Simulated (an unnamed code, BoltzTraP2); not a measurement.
# CdSiN2 (invented, alpha-NaFeO2 type): band edges, effective masses and transport, part 2 of 4

Wanted: the gap, valleys, effective masses and constant-relaxation-time transport of CdSiN2 (invented, alpha-NaFeO2 type).

unnamed code; DFT PBE, scalar-relativistic, plane waves, PAW.

So far, gap on the ground-state mesh (eV): step 2 (a first look on a coarse mesh) 0.585; step 3 (relaxing cell and atoms) 1.02. The relaxed cell has a = 2.921, c = 16.619 Å (conventional setting).

## 4. Relaxation

Band edges move by tens of meV for each per cent of volume, so cell and ions are relaxed before anything is read from the bands.

Input file input.yaml:

```yaml
crystal:
  lattice:
    - [1.460602475, 0.8432792321, 5.5397962235]
    - [-1.460602475, 0.8432792321, 5.5397962235]
    - [0.0, -1.6865584643, 5.5397962235]
  atoms:
    - { symbol: Cd, position: [1.0, 0.0, 0.0] }
    - { symbol: Si, position: [0.5, 0.5, 0.5] }
    - { symbol: "N", position: [0.225597935, 0.225597935, 0.225597935] }
    - { symbol: "N", position: [0.774402065, 0.774402065, 0.774402065] }
kpoints:
  mp_grid: { grid: [12, 12, 12] }
hamiltonian:
  xc: pbe
scf:
  occupations: { method: gaussian, width: 0.02 }
output:
  forces: true
  stress: true
  eigenvalues: true
  write_density: true
  write_potential: true
  elf: true
  volumetric_format: npy
relax:
  adjacent_minimum: "off"
  f_tol: 0.005
  max_steps: 80
  cell: { stress_tol: 0.05 }
```

The run is started by

```sh
$ dft run input.yaml --threads 2 --pin off --max-ram 5120MiB --backend cpu --events-out ev --progress --plain --runs-dir out
```

Numbers of over 12 decimals in the logs are rounded to 6 here.

Output:

```text
[...]
Crystal: 4 atoms, lattice volume = 40.940 Å³
Basis set: ecut = 420 eV, 793 PW (Γ), FFT grids on a1−a2, a2, −a2+a3, exchange–correlation on 40×80×40 points (8 copies of the dense FFT grid, shifted against one another)
Bands: 21, of which v1, the nominal top of the filled ones, is band 17 counted from 1 (16 counted from 0)
Symmetry: 12 space group operations
[...]
k-points: 189 of 1728
[...]
SCF iter   1: F=—  HF=-9658.553599 eV  |F-HF|=—  |Δ(HF+E_count)|=         —  Δρ=2.72e-3  dr2=1.57e-3  ethr=1.77e-3  ⟨swp⟩=6.0  Hψ=18112  notcnv=0
[...]
SCF iter   6: F=-9658.554658 eV  HF=-9658.554658 eV  |F-HF|=6.95e-10  |Δ(HF+E_count)|=   4.74e-8  Δρ=3.86e-6  dr2=3.60e-9  ethr=2.94e-10  ⟨swp⟩=8.1  Hψ=23965  notcnv=0
SCF 1 converged in 6 iterations: F = -9658.554658 eV  dr2 = 3.60e-9
[...]
relax step   1: F+E_penalty+E_count = -9658.55465755 eV  Δ(F+E_penalty+E_count) = +0.000e0 eV  max|allowed force component| = 1.033e-2 eV/Å  Δτ_max = 0.0000 Å  P = +0.075 GPa  Ω = 40.940 Å³  (6 SCF iters, dr2 threshold 1.00e-7 eV, accepted)
Crystal: 4 atoms, lattice volume = 40.965 Å³
[...]
SCF iter   6: F=-9658.554595 eV  HF=-9658.554595 eV  |F-HF|=0.00e0  |Δ(HF+E_count)|=  7.28e-12  Δρ=9.85e-8  dr2=1.93e-12  ethr=1.00e-12  ⟨swp⟩=4.0  Hψ=17128  notcnv=0
SCF 2 converged in 6 iterations: F = -9658.554595 eV  dr2 = 1.93e-12
relax step   2: F+E_penalty+E_count = -9658.55459544 eV  Δ(F+E_penalty+E_count) = +6.210e-5 eV  max|allowed force component| = 1.064e-4 eV/Å  Δτ_max = 0.0007 Å  P = -0.021 GPa  Ω = 40.965 Å³  energy of the carried Pulay correction = -7.372e-5 eV  (6 SCF iters, accepted)
[...]
SCF iter   8: F=-9658.554672 eV  HF=-9658.554672 eV  |F-HF|=1.82e-12  |Δ(HF+E_count)|=  1.82e-12  Δρ=8.60e-10  dr2=1.49e-16  ethr=1.00e-12  ⟨swp⟩=2.0  Hψ=11139  notcnv=0
SCF 3 converged in 8 iterations: F = -9658.554672 eV  dr2 = 1.49e-16
relax step   3: F+E_penalty+E_count = -9658.55467180 eV  Δ(F+E_penalty+E_count) = -7.636e-5 eV  max|allowed force component| = 1.038e-4 eV/Å  Δτ_max = 0.0000 Å  P = -0.018 GPa  Ω = 40.965 Å³  stress off target by 2.20e-2 GPa  SCF on the basis re-selected at this cell (its energy is not comparable with the rows above)  (8 SCF iters)
[...]
SCF converged after 8 iterations
Free energy (F): -9658.554672 eV
[...]
Internal energy: -9658.554672 eV  (E = F + TS)
E sigma→0 (E₀):  -9658.554672 eV
Fermi energy:    14.805050 eV
[...]
--- Forces (eV/Å), atoms counted from 1 ---
  atom   1  Cd     0.00000000     0.00000000    -0.00000000
  atom   2  Si     0.00000000     0.00000000    -0.00000000
  atom   3  N      0.00000000    -0.00000000     0.00010375
  atom   4  N      0.00000000     0.00000000    -0.00010375
  max |Σ_I F_I| component: 0.00e0 eV/Å
--- Stress (GPa, compression-positive) ---
       -0.021993       0.000000      -0.000000
        0.000000      -0.021993      -0.000000
       -0.000000      -0.000000      -0.010530
  P = ⅓ Tr σ = -0.0182 GPa (-0.182 kbar)
--- Band table (eV; the first three rows and the last of 189) ---
  k-point 0: bands = [... 13 lower, 13.0702, 13.0702, 13.6207, 13.6207, 15.3110, 19.7757, 21.0277, 23.5578]
  k-point 1: bands = [... 13 lower, 12.7880, 12.9117, 13.5882, 13.7233, 15.7421, 20.1823, 21.0012, 23.7940]
  k-point 2: bands = [... 13 lower, 11.8185, 12.2886, 13.7450, 13.7629, 16.2821, 20.6080, 21.2440, 24.3954]
  k-point 188: bands = [... 13 lower, 12.8782, 12.8782, 13.7918, 13.7918, 17.9663, 19.1196, 20.4684, 23.9742]
--- Relaxed structure (2 steps of the walk, 2 accepted, 1 SCFs on fresh bases) ---
[...]
cell:  # Å, volume = 40.9646 Å³
    - [1.460816, 0.843403, 5.541494]
    - [-1.460816, 0.843403, 5.541494]
    - [0, -1.686805, 5.541494]
  atoms:
    - { symbol: Cd, position: [1.0, -5.551115123125783e-17, 0.0] }
    - { symbol: Si, position: [0.500000, 0.500000, 0.5] }
    - { symbol: N, position: [0.225556, 0.225556, 0.225556] }
    - { symbol: N, position: [0.774444, 0.774444, 0.774444] }
```

Wall time 14 s (2 threads of Arm Neoverse V2, shared host); peak memory 0.44 GiB; 28 s of CPU time.

Little changed from the start: no atom moved by 0.005 Å and no cell edge by 0.1 %.

Numbers from this step:

- free energy: -9658.5547 eV
- pressure: -0.01817 GPa
- energy per atom: -2414.6387 eV
- VBM k: 0.08333, 0.25, -0.1667
- gap on the ground-state mesh: 1.013 eV
- direct gap on the ground-state mesh: 1.690 eV

Electrostatic potential energy in the ac plane of the cell as run, not the conventional one, at fractional y = 0.000, with atoms of Cd within 0.2 Å of it. With pseudopotentials it is smooth inside the atoms' cores, unlike the true potential.

Ten even steps from '_' (-15 eV) to '@' (17 eV), each cell a mean:
```
____..++@@@@@@@@@@@@@@@@@@%%==__
..____::**@@@@@@%%@@@@@@@@@@%%==
==..__..--##@@@@**##%%@@@@@@@@%%
%%++::..::++%%@@##==++%%@@@@@@@@
@@@@**==--==##@@@@++..==%%@@@@@@
@@@@@@%%****##%%@@%%==..++%%@@@@
@@@@@@@@@@%%%%%%@@@@%%++==##@@@@
@@@@%%%%@@@@@@%%%%@@@@@@##**%%@@
@@@@%%++**@@@@@@%%%%%%@@@@@@@@@@
@@@@%%**::++%%@@@@%%####%%@@@@@@
@@@@@@%%==..++@@@@%%**==++##@@@@
@@@@@@@@%%==::**@@@@**--::--**@@
%%@@@@@@@@%%**++%%@@%%==....::++
==%%@@@@@@@@%%%%%%@@@@**::____..
..==%%@@@@@@@@@@@@@@@@@@++..____
__..==%%@@@@@@@@@@@@@@@@%%==..__
```
Columns run along a (5.8 Å; values clipped at the 3rd and 97th percentile), rows up along c (5.8 Å). Atoms in or near the plane, at fractional coordinates: Cd at (0.00, 0.00).

ELF in the ac plane of the cell as run, not the conventional one, at fractional y = 0.000, with atoms of Cd within 0.2 Å of it. It is the smooth field of the valence electrons, not physical close to the nuclei.

Ten even steps from '0' (0.06) to '9' (0.83), each cell a mean:
```
9952035531110036
6874115774100003
3565313798520000
0245421599962000
1112321279996201
3421111138999511
4664111114899841
2688621011379973
2489973101125775
2159997311111355
2126999721122113
1002799961134310
0000269984125542
2000025886214675
6200011466412589
9620122224310369
```
Columns run along a (5.8 Å), rows up along c (5.8 Å). Atoms in or near the plane, at fractional coordinates: Cd at (0.00, 0.00).

Valence density in the ac plane of the cell as run, not the conventional one, at fractional y = 0.000, with atoms of Cd within 0.2 Å of it. It is the smooth field of the valence electrons, not physical close to the nuclei.

Ten steps, logarithmic in the rise over the least value, from '_' (0 e/Å³) to '@' (21 e/Å³), each cell a mean:
```
@@@@##--__..........______..==%%
%%@@%%**::....::::::..______..==
==##%%##==....::----::..______..
..--++**++::....--==--::..______
__..::--==--....::======::..____
........::::..__..::====--::..__
..::::........____..::====--::..
..::--::::..________..::----::..
....------::..________....::::..
....::--====::..__..............
____..::======::....::--::......
______..::====--::..::==++==::__
________..::----::....--**##**--
==..______..::----::..::++%%%%##
##==..______....::::....--##@@@@
@@##==______..........__..==%%@@
```
Columns run along a (5.8 Å), rows up along c (5.8 Å). Atoms in or near the plane, at fractional coordinates: Cd at (0.00, 0.00).

## 5. Tighter thresholds

The runs that follow take small differences, which need a base closer to rest than an ordinary relaxation gives.

Input file input.yaml:

```yaml
crystal:
  lattice:
    - [1.4608161969, 0.8434026245, 5.5414940613]
    - [-1.4608161969, 0.8434026245, 5.5414940613]
    - [0.0, -1.6868052491, 5.5414940613]
  atoms:
    - { symbol: Cd, position: [1.0, 0.0, 0.0] }
    - { symbol: Si, position: [0.5, 0.5, 0.5] }
    - { symbol: "N", position: [0.2255561816, 0.2255561816, 0.2255561816] }
    - { symbol: "N", position: [0.7744438184, 0.7744438184, 0.7744438184] }
kpoints:
  mp_grid: { grid: [12, 12, 12] }
hamiltonian:
  xc: pbe
scf:
  occupations: { method: fixed }
output:
  forces: true
  stress: true
  eigenvalues: true
relax:
  adjacent_minimum: "off"
  f_tol: 0.001
  max_steps: 60
  cell: { stress_tol: 0.01 }
```

Output:

```text
[...]
Crystal: 4 atoms, lattice volume = 40.965 Å³
Basis set: ecut = 420 eV, 793 PW (Γ), FFT grids on a1−a3, a2−a3, a3, exchange–correlation on 40×40×80 points (8 copies of the dense FFT grid, shifted against one another)
Bands: 21, of which v1, the nominal top of the filled ones, is band 17 counted from 1 (16 counted from 0)
Symmetry: 12 space group operations
[...]
--- Relaxed structure (2 steps of the walk, 2 accepted, 1 SCFs on fresh bases) ---
[...]
cell:  # Å, volume = 40.9613 Å³
    - [1.460764, 0.843372, 5.541449]
    - [-1.460764, 0.843372, 5.541449]
    - [0, -1.686745, 5.541449]
  atoms:
    - { symbol: Cd, position: [1.000000, 0.0, -5.551115123125783e-17] }
    - { symbol: Si, position: [0.5, 0.5, 0.5] }
    - { symbol: N, position: [0.225559, 0.225559, 0.225559] }
    - { symbol: N, position: [0.774441, 0.774441, 0.774441] }
[key lines of the parts left out:]
SCF converged after 6 iterations
Free energy (F): -9658.554671 eV
Fermi energy:    14.299528 eV
P = ⅓ Tr σ = -0.0041 GPa (-0.041 kbar)
```

The job ended after 12 s (2 threads; peak memory 0.43 GiB; 24 s of CPU time).

Little changed from the start: no atom moved by 0.005 Å and no cell edge by 0.1 %.

Numbers from this step:

```
pressure                            : -0.004081 GPa
direct gap on the ground-state mesh : 1.691 eV
```

## 6. Bands over the whole zone

A mesh of 18×18×18 points at fixed density shows where the extrema lie and feeds the interpolation.

Input file input.yaml:

```yaml
crystal:
  lattice:
    - [1.4607639066, 0.8433724347, 5.5414494718]
    - [-1.4607639066, 0.8433724347, 5.5414494718]
    - [0.0, -1.6867448694, 5.5414494718]
  atoms:
    - { symbol: Cd, position: [1.0, 0.0, 0.0] }
    - { symbol: Si, position: [0.5, 0.5, 0.5] }
    - { symbol: "N", position: [0.2255594622, 0.2255594622, 0.2255594622] }
    - { symbol: "N", position: [0.7744405378, 0.7744405378, 0.7744405378] }
kpoints:
  mp_grid: { grid: [12, 12, 12] }
  band_path:
    path:
      - [[0.0, 0.0, 0.0], [0.5, 0.5, 0.5], [0.81789143, 0.18210857, 0.5]]
      - [[0.5, -0.18210857, 0.18210857], [0.5, 0.0, 0.0], [0.0, 0.0, 0.0], [0.34105428, -0.34105428, 0.0]]
      - [[0.65894572, 0.0, 0.34105428], [0.5, 0.0, 0.5], [0.0, 0.0, 0.0]]
    npoints: 8
hamiltonian:
  xc: pbe
scf:
  occupations: { method: gaussian, width: 0.01 }
  n_extra_bands: 10
output:
  eigenvalues: true
  boltztrap: { nscf_kmesh: [18, 18, 18] }
checkpoint:
  read: start.run
  write: ck
  compress: false
  write_wavefunctions: false
  write_every: 100000
```

Output:

```text
Warning: checkpoint.read: basis.xc_grid differs: saved 2, current 1 (points along each axis for each point of the dense box; where the key is left out runs that use forces, runs that use the stress, dielectric runs by a finite field, finite-displacement phonons, runs of phonons.displacement_patterns under a GGA or a meta-GGA, phonons by method: dfpt, dielectric runs by the response, runs on support functions, runs on [...]
[...]
Crystal: 4 atoms, lattice volume = 40.961 Å³
Basis set: ecut = 420 eV, 793 PW (Γ), FFT grids on a1−a3, a2−a3, a3
Bands: 27, of which v1, the nominal top of the filled ones, is band 17 counted from 1 (16 counted from 0)
Symmetry: 12 space group operations
[...]
k-points: 189 of 1728
[...]
SCF iter   6: F=-9658.554668 eV  HF=-9658.554668 eV  |F-HF|=1.82e-12  |Δ(HF+E_count)|=    0.00e0  Δρ=1.84e-9  dr2=8.82e-16  ethr=1.00e-12  ⟨swp⟩=1.0  Hψ=10962  notcnv=0
SCF 1 converged in 6 iterations: F = -9658.554668 eV  dr2 = 8.82e-16
[...]
NSCF: frozen V_eff on 59 k-points
[...]
SCF converged after 6 iterations
Free energy (F): -9658.554668 eV
[...]
Internal energy: -9658.554668 eV  (E = F + TS)
E sigma→0 (E₀):  -9658.554668 eV
Fermi energy:    14.806393 eV
[...]
--- Band table (eV; the first three rows and the last of 189) ---
  k-point 0: bands = [... 13 lower, 13.0719, 13.0719, 13.6224, 13.6224, 15.3130, 19.7778, 21.0303, 23.5600, ... 6 higher]
  k-point 1: bands = [... 13 lower, 12.7897, 12.9134, 13.5894, 13.7250, 15.7441, 20.1845, 21.0037, 23.7962, ... 6 higher]
  k-point 2: bands = [... 13 lower, 11.8201, 12.2904, 13.7466, 13.7640, 16.2840, 20.6102, 21.2465, 24.3975, ... 6 higher]
  k-point 188: bands = [... 13 lower, 12.8799, 12.8799, 13.7936, 13.7936, 17.9682, 19.1222, 20.4706, 23.9765, ... 6 higher]
```

Elapsed: 15 s, on 2 threads; peak memory 0.51 GiB; 29 s of CPU time.

The electronic bands at the labelled points (eV, zero at the Fermi level of the run; v1 is the highest filled band, c1 the lowest empty one):

```csv
point,v4,v3,v2,v1,c1,c2,c3
Γ,-1.73,-1.73,-1.18,-1.18,0.51,4.97,6.22
halfway,-1.84,-1.84,-1.09,-1.09,1.87,4.90,5.84
T,-1.93,-1.93,-1.01,-1.01,3.16,4.32,5.66
halfway,-4.10,-2.81,-2.37,-1.88,2.17,6.05,7.88
H2,-5.57,-4.36,-1.78,-1.77,3.67,4.34,5.46
jump to H0,-5.57,-4.36,-1.78,-1.77,3.67,4.34,5.46
halfway,-5.42,-3.73,-2.38,-2.08,3.80,4.40,5.92
L,-3.70,-3.58,-2.86,-1.65,3.01,3.85,4.49
halfway,-4.06,-3.00,-1.20,-1.08,1.85,5.38,7.07
Γ,-1.73,-1.73,-1.18,-1.18,0.51,4.97,6.22
halfway,-5.60,-3.04,-2.25,-0.52,2.13,6.18,7.36
S0,-5.59,-4.41,-1.80,-1.78,3.69,4.85,5.06
jump to S2,-5.59,-4.41,-1.80,-1.78,3.69,4.85,5.06
halfway,-5.08,-3.11,-2.36,-0.92,2.41,3.15,6.72
F,-4.09,-3.52,-1.13,-1.06,1.70,2.21,5.73
halfway,-3.81,-3.13,-1.22,-1.05,1.59,5.24,7.71
Γ,-1.73,-1.73,-1.18,-1.18,0.51,4.97,6.22
```

The electronic bands as a text plot (rows in eV, shown from -7.2 to 4.5 only; labels by their first letter):

```
    4.2 |   ++         ++ ++ ++                    +
    3.8 |              + +++++                  ++       +
    3.3 |   +++             +                  +  + +
    2.8 |      ++     +      ++              ++    + +  +
    2.3 |  +     ++            +++          +       ++++
    1.8 |          +++            ++      ++          ++   +++
    1.3 | +                         +    +              +++   +
    0.8 |+                           +  +                      +
    0.3 |                             ++                        +
   -0.2 |
   -0.6 |                                 ******
   -1.1 |*********              **********      *  **************
   -1.6 |**    **     ***   ****     **** **     **            **
   -2.1 |* ****  ** *** ****  *     **  **  *     ** *        **
   -2.6 |      ** ****    **       ***  * **    *   *        * *
   -3.1 | *    ***  **     ***  ****     *  ***     **     ***
   -3.6 |                 *  ***    *    *   ***   *  *** *   *
   -4.1 |  *     ******  *  * *   *               *   **** **
   -4.5 |              **       ** *      **    **   *    *
   -5.0 |   **   *    *    *   *          **        *        *
   -5.5 |     *** *    *********            *  *****
   -6.0 |              ***      ***         *** ***        **
   -6.5 |          ****                      ***   **    **
   -7.0 |                                            ****
         Γ   T        H|H    L        Γ          S|S   F        Γ
```

The path shows an indirect gap of 0.99 eV (valence top between Γ and S0, conduction bottom at Γ). The least direct gap is 1.69 eV.

## 7. Locating the extrema

An extremum need not lie on a mesh point. Small steps around each candidate give slope and curvature, and a Newton step moves towards the true extremum.

input.yaml, the sections that differ from step 6:

```yaml
kpoints:
  mp_grid: { grid: [12, 12, 12] }
output:
  eigenvalues: true
  eigenstates:
    kpoints:
      - [0.0, 0.388888889, 0.388888889]
      - [0.016222181, 0.372666707, 0.388888889]
      - [0.009365881, 0.39825477, 0.370157127]
      - [0.061539307, 0.450428196, 0.450428196]
      - [0.018093492, 0.384040752, 0.375643533]
      - [0.004848137, 0.370795397, 0.402134245]
      - [0.054985676, 0.420932936, 0.43240375]
      - [-0.032044047, 0.333903213, 0.345374028]
      [... 49 more points cut here ...]
# crystal, hamiltonian, scf, checkpoint: as in step 6
```

Output:

```text
[...]
Crystal: 4 atoms, lattice volume = 40.961 Å³
Basis set: ecut = 420 eV, 793 PW (Γ), FFT grids on a1−a3, a2−a3, a3
Bands: 27, of which v1, the nominal top of the filled ones, is band 17 counted from 1 (16 counted from 0)
Symmetry: 12 space group operations
[...]
k-points: 189 of 1728
[...]
SCF iter   6: F=-9658.554668 eV  HF=-9658.554668 eV  |F-HF|=1.82e-12  |Δ(HF+E_count)|=    0.00e0  Δρ=1.84e-9  dr2=8.82e-16  ethr=1.00e-12  ⟨swp⟩=1.0  Hψ=10962  notcnv=0
SCF 1 converged in 6 iterations: F = -9658.554668 eV  dr2 = 8.82e-16
[...]
SCF converged after 6 iterations
Free energy (F): -9658.554668 eV
[...]
Internal energy: -9658.554668 eV  (E = F + TS)
E sigma→0 (E₀):  -9658.554668 eV
Fermi energy:    14.806393 eV
[...]
--- Band table (eV; the first three rows and the last of 189) ---
  k-point 0: bands = [... 13 lower, 13.0719, 13.0719, 13.6224, 13.6224, 15.3130, 19.7778, 21.0303, 23.5600, ... 6 higher]
  k-point 1: bands = [... 13 lower, 12.7897, 12.9134, 13.5894, 13.7250, 15.7441, 20.1845, 21.0037, 23.7962, ... 6 higher]
  k-point 2: bands = [... 13 lower, 11.8201, 12.2904, 13.7466, 13.7640, 16.2840, 20.6102, 21.2465, 24.3975, ... 6 higher]
  k-point 188: bands = [... 13 lower, 12.8799, 12.8799, 13.7936, 13.7936, 17.9682, 19.1222, 20.4706, 23.9765, ... 6 higher]
```

Run time: 5.8 s. Hardware: 2 threads; peak memory 0.42 GiB; 11 s of CPU time.

## 8. Locating the extrema

input.yaml, the sections that differ from step 7:

```yaml
output:
  eigenvalues: true
  eigenstates:
    kpoints:
      - [-0.009564586, 0.381973814, 0.381973814]
      - [-0.004157193, 0.37656642, 0.381973814]
      - [-0.006442626, 0.385095774, 0.375729893]
      - [0.010948516, 0.402486916, 0.402486916]
      - [-0.003533422, 0.380357768, 0.377558695]
      - [-0.007948541, 0.375942649, 0.386388932]
      - [0.008763972, 0.392655163, 0.396478767]
      - [-0.020245935, 0.363645255, 0.36746886]
      [... 49 more points cut here ...]
# crystal, kpoints, hamiltonian, scf, checkpoint: as in step 7
```

Output:

```text
[...]
Crystal: 4 atoms, lattice volume = 40.961 Å³
Basis set: ecut = 420 eV, 793 PW (Γ), FFT grids on a1−a3, a2−a3, a3
Bands: 27, of which v1, the nominal top of the filled ones, is band 17 counted from 1 (16 counted from 0)
Symmetry: 12 space group operations
[...]
k-points: 189 of 1728
[...]
--- Band table (eV; the first three rows and the last of 189) ---
  k-point 0: bands = [... 13 lower, 13.0719, 13.0719, 13.6224, 13.6224, 15.3130, 19.7778, 21.0303, 23.5600, ... 6 higher]
  k-point 1: bands = [... 13 lower, 12.7897, 12.9134, 13.5894, 13.7250, 15.7441, 20.1845, 21.0037, 23.7962, ... 6 higher]
  k-point 2: bands = [... 13 lower, 11.8201, 12.2904, 13.7466, 13.7640, 16.2840, 20.6102, 21.2465, 24.3975, ... 6 higher]
  k-point 188: bands = [... 13 lower, 12.8799, 12.8799, 13.7936, 13.7936, 17.9682, 19.1222, 20.4706, 23.9765, ... 6 higher]
[key lines of the parts left out:]
SCF converged after 6 iterations
Free energy (F): -9658.554668 eV
Fermi energy:    14.806393 eV
```

The job ended after 5.6 s (2 threads; peak memory 0.42 GiB).

(Continued in part 3 of 4.)

[Launcher and loader lines and one remark on files are left out of these logs.]

[Logs are printed without paths, hosts, clocks, repeated set-up lines and the standing remarks that a program may print on its own settings, such as how far it seeks lower states.]

[Hosts, paths, dates, database ids (printed as entryN), source tags and the programs' standing remarks are cut or masked in the printed files.]
